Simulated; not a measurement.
# Simulated STM of Cu(100)-c(2x2)-Ge, bridge site, part 2 of 2

Aim: Tersoff-Hamann images and vacuum spectra of Cu(100)-c(2x2)-Ge, bridge site.

Plane-wave DFT, PBE-D3(BJ), built-in PAW (the session's first sound run).

So far, work function, upper face (eV): step 2 (relaxing the slab) 4.59.

### 3. Images and spectra (continued)

Band density in the ca plane at fractional y = 0.000, with atoms of Cu within 0.2 Å of it.

Values in units of 1e-1 Å⁻³, 5 rows by 16 columns, each cell a mean:
```
0.1 0.2 0.2 3.1 0.5 0.2 0.6 2.4 0.3 0.2 0.1 0.0 0.0 0.0 0.0 0.0
0.2 2.0 0.7 0.1 0.3 1.3 0.2 0.2 0.2 0.2 0.1 0.0 0.0 0.0 0.0 0.0
0.2 8.7 2.8 0.1 0.5 6.9 0.3 0.2 0.2 0.3 0.2 0.0 0.0 0.0 0.0 0.0
0.1 0.8 0.3 0.2 0.2 0.5 0.2 0.3 0.4 0.6 0.3 0.0 0.0 0.0 0.0 0.0
0.1 0.2 0.2 5.8 0.7 0.2 0.8 3.8 0.4 0.5 0.2 0.0 0.0 0.0 0.0 0.0
```
Columns run along c (16.0 Å, from fractional 0.28 to 0.93 of the cell), rows up along a (3.6 Å). Atoms in or near the plane, at fractional coordinates: Cu at (0.34, 0.50), Cu at (0.42, 0.00), Cu at (0.49, 0.50), Cu at (0.56, 0.99).

By hand: a state at energy E under a flat barrier decays with κ = 0.512 √(barrier in eV) Å⁻¹. For the window at +0.2 V the mean barrier is 4.62 − (+0.10) = 4.52 eV, so κ = 1.09 Å⁻¹ for states at the zone centre; the fit gives 1.25 Å⁻¹. It is larger, as for states with momentum along the surface, which decay faster.

Over the biases and setpoints the corrugation runs from 0.30 to 0.57 Å.

### 4. The same run with other settings

A run with a changed input: it repeats the earlier run that gave the images with kpoints.mp_grid.grid from [16, 16, 1] to [4, 4, 1]; its output block differs too.

The input, input.yaml:

```yaml
crystal:
  lattice:
    - [3.61, 0.0, 0.0]
    - [0.0, 3.61, 0.0]
    - [0.0, 0.0, 24.6455612522]
  atoms:
    - { symbol: Cu, position: [0.0, 0.5, 0.3448896908] }
    - { symbol: Cu, position: [0.5, 0.0, 0.3448896908] }
    - { symbol: Cu, position: [0.0, 0.0, 0.418128031] }
    - { symbol: Cu, position: [0.5, 0.5, 0.418128031] }
    - { symbol: Cu, position: [0.0014632856, 0.5014632856, 0.4897671657] }
    - { symbol: Cu, position: [0.4985367144, -0.0014632856, 0.4897671657] }
    - { symbol: Cu, position: [-0.0062231474, 0.0062231474, 0.5621542685] }
    - { symbol: Cu, position: [0.5062231474, 0.4937768526, 0.5621542685] }
    - { symbol: Ge, position: [0.25, 0.75, 0.6430356742] }
kpoints:
  mp_grid: { grid: [4, 4, 1] }
hamiltonian:
  xc: pbe
  dispersion: d3bj
scf:
  occupations: { method: fermi_dirac, width: 0.05 }
  convergence: { dr2_threshold: 1.0e-09 }
  n_extra_bands: 20
efield:
  axis: 3
  dipole_correction: true
  ramp_position: 0.97
  ramp_width: 0.06
output:
  band_densities: [{ e_range: [-0.7, 0] }, { e_range: [0, 0.7] }]
  write_potential: true
  write_density: true
  volumetric_format: npy
```

The run is started by

```
$ dft run input.yaml --threads 4 --pin off --max-ram 6144MiB --backend cpu --events-out ev --progress --plain --runs-dir out
```

Run time: 10 s. Hardware: 4 threads of Arm Neoverse V1, shared host; peak memory 0.99 GiB.

| quantity | this run | earlier run | difference |
| --- | --- | --- | --- |
| work function, upper face (eV) | 4.505 | 4.623 | -0.12 |
| dipole along the normal (e·Å) | 0.001385 | -0.005196 | 0.0066 |
| decay constant at -0.7 V (Å⁻¹) | 1.200 | 1.183 | 0.016 |
| corrugation at -0.7 V, setpoint from 3.5 Å (Å) | 0.4303 | 0.3047 | 0.13 |
| decay constant at +0.7 V (Å⁻¹) | 1.131 | 1.165 | -0.034 |
| corrugation at +0.7 V, setpoint from 3.5 Å (Å) | 0.4317 | 0.4115 | 0.020 |

What moves beyond 0.01 in its unit (for the dipole 0.5 % and 5e-5 e·Å, for corrugations under 0.1 Å a tenth of their size): dipole along the normal (+0.00658 e·Å), corrugation at -0.7 V, setpoint from 3.5 Å (+0.126 Å), work function, upper face (-0.118 eV), decay constant at +0.7 V (-0.0342 Å⁻¹) and corrugation at +0.7 V, setpoint from 3.5 Å (+0.0202 Å), among others.

The change shows in the results, which are not taken further.

### 5. A changed input: accuracy = "high"

Another changed input: it repeats the earlier run that gave the images with accuracy to high; its output block differs too.

Edit input.yaml of step 4 so:

```diff
@@ -16,3 +16,3 @@
 kpoints:
-  mp_grid: { grid: [4, 4, 1] }
+  mp_grid: { grid: [16, 16, 1] }
 hamiltonian:
@@ -34 +34,2 @@
   volumetric_format: npy
+accuracy: high
```

The job ended after 1.9 min (4 threads; peak memory 2.7 GiB; 7.7 min of CPU time).

This step gave:

* dipole along the normal: -0.005197 e·Å
* step between the vacuum levels: 0.07215 eV

Tip height over the top atom over a1 and a2. Constant current at the density 6.218e-05 e/Å^3, sample bias -0.7 V.

Ten even steps from '_' (3.33 Å) to '@' (3.64 Å), each cell a mean:
```
****######%%%%%%%%%%%%######****++======------------====++++
**####%%%%%%%%%%%%%%%%%%%%####****++++====--------====++++**
####%%%%%%@@@@@@@@@@@@%%%%%%####****++++============++++****
##%%%%%%@@@@@@@@@@@@@@@@%%%%%%##****++++++========++++++**##
##%%%%@@@@@@@@@@@@@@@@@@@@%%%%####****++++========++++****##
##%%%%@@@@@@@@@@@@@@@@@@@@%%%%####****++++========++++****##
##%%%%%%@@@@@@@@@@@@@@@@%%%%%%####**++++++========++++++**##
####%%%%@@@@@@@@@@@@@@@@%%%%####****++++============++++****
**####%%%%%%%%@@@@%%%%%%%%####****++++======----======++++**
****######%%%%%%%%%%%%%%####****++++====------------====++++
++******##################****++++====----::::::::------==++
==++++********####********++++====----::::::::::::::::----==
====++++++************++++++====----::::............::::----
----====++++++++++++++++======----::::....________......::::
::----======++++++++======------::......____________......::
::----====================----::::....________________....::
::----==================------::::....________________....::
::----========++++========----::::....______________......::
----======++++++++++++======----::::....__________......::::
======++++++********++++++====----::::..............::::::--
==++++******************++++++====----::::......::::::----==
++++****################****++++====----::::::::::::----====
```
Columns: a1 from 0 to 0.967; rows upwards: a2 from 0 to 0.967.

Tip height over the top atom over a1 and a2. Constant current at the density 5.182e-05 e/Å^3, sample bias +0.7 V.

Ten even steps from '0' (3.25 Å) to '9' (3.66 Å), each cell a mean:
```
677788888888776655444333344556
778888999988877766554444445566
788899999999887766655444555667
788999999999988776655555556667
888999999999988877665555556677
888999999999988877665555556677
788999999999988776665555556667
788899999999888776655554555667
778888999998887766554444445566
677788888888777665544433444556
666777888877776655443333334445
556667777777665544332222223344
455566666666655443322111122234
344555666665554432211100111223
334455555555444322110000001122
334445555554443322100000000122
334445555554443322100000000122
334455555555443322110000001122
344555566555544332211000011223
455566666666554433221111122234
556667777776665544332222223344
566777777777766554433323333445
```
Columns: a1 from 0 to 0.967; rows upwards: a2 from 0 to 0.967.

| quantity | this run | earlier run | difference |
| --- | --- | --- | --- |
| work function, upper face (eV) | 4.623 | 4.623 | 7.0e-5 |
| work function, lower face (eV) | 4.551 | 4.551 | 7.4e-5 |
| dipole along the normal (e·Å) | -0.005197 | -0.005196 | -7.7e-7 |
| decay constant at -0.7 V (Å⁻¹) | 1.183 | 1.183 | -5.6e-4 |
| corrugation at -0.7 V, setpoint from 3.5 Å (Å) | 0.3053 | 0.3047 | 5.8e-4 |
| decay constant at +0.7 V (Å⁻¹) | 1.165 | 1.165 | -6.0e-4 |
| corrugation at +0.7 V, setpoint from 3.5 Å (Å) | 0.4116 | 0.4115 | 1.8e-4 |

Nothing in the table moves by 0.01 in its unit (for the dipole 0.5 % and 5e-5 e·Å).

### 6. Summary of results

```yaml
work_function: 4.62 eV
filled_states_sample_bias_minus_0p2_v_setpoint_the_mean_density_at_3p5_a: corrugation 0.38 Å, highest over Ge
filled_states_sample_bias_minus_0p7_v_setpoint_the_mean_density_at_3p5_a: corrugation 0.30 Å, highest over Ge
filled_states_sample_bias_minus_1p5_v_setpoint_the_mean_density_at_3p5_a: corrugation 0.32 Å, highest over Ge
empty_states_sample_bias_plus_0p2_v_setpoint_the_mean_density_at_3p5_a: corrugation 0.57 Å, highest over Ge
empty_states_sample_bias_plus_0p7_v_setpoint_the_mean_density_at_3p5_a: corrugation 0.41 Å, highest over Ge
empty_states_sample_bias_plus_1p5_v_setpoint_the_mean_density_at_3p5_a: corrugation 0.38 Å, highest over Ge
```

**Reading.** The bright spots lie over Ge in the filled states and over Ge in the empty states, with corrugations from 0.30 to 0.57 Å. Between 3 and 5 Å the density falls as exp(−2κz) with κ from 1.10 to 1.25 Å⁻¹, so the current drops by a factor of 9.0 to 12 per ångström. The Tersoff-Hamann model takes an s-wave tip and leaves out forces between tip and sample. The in-plane cell was held at the value typed in, not relaxed. Spin-orbit coupling is left out.

[Logs are printed without paths, hosts, clocks, repeated set-up lines and the standing remarks that a program may print on its own settings, such as how far it seeks lower states.]

[Hosts, paths, dates, database ids (printed as entryN), source tags and the programs' standing remarks are cut or masked in the printed files.]
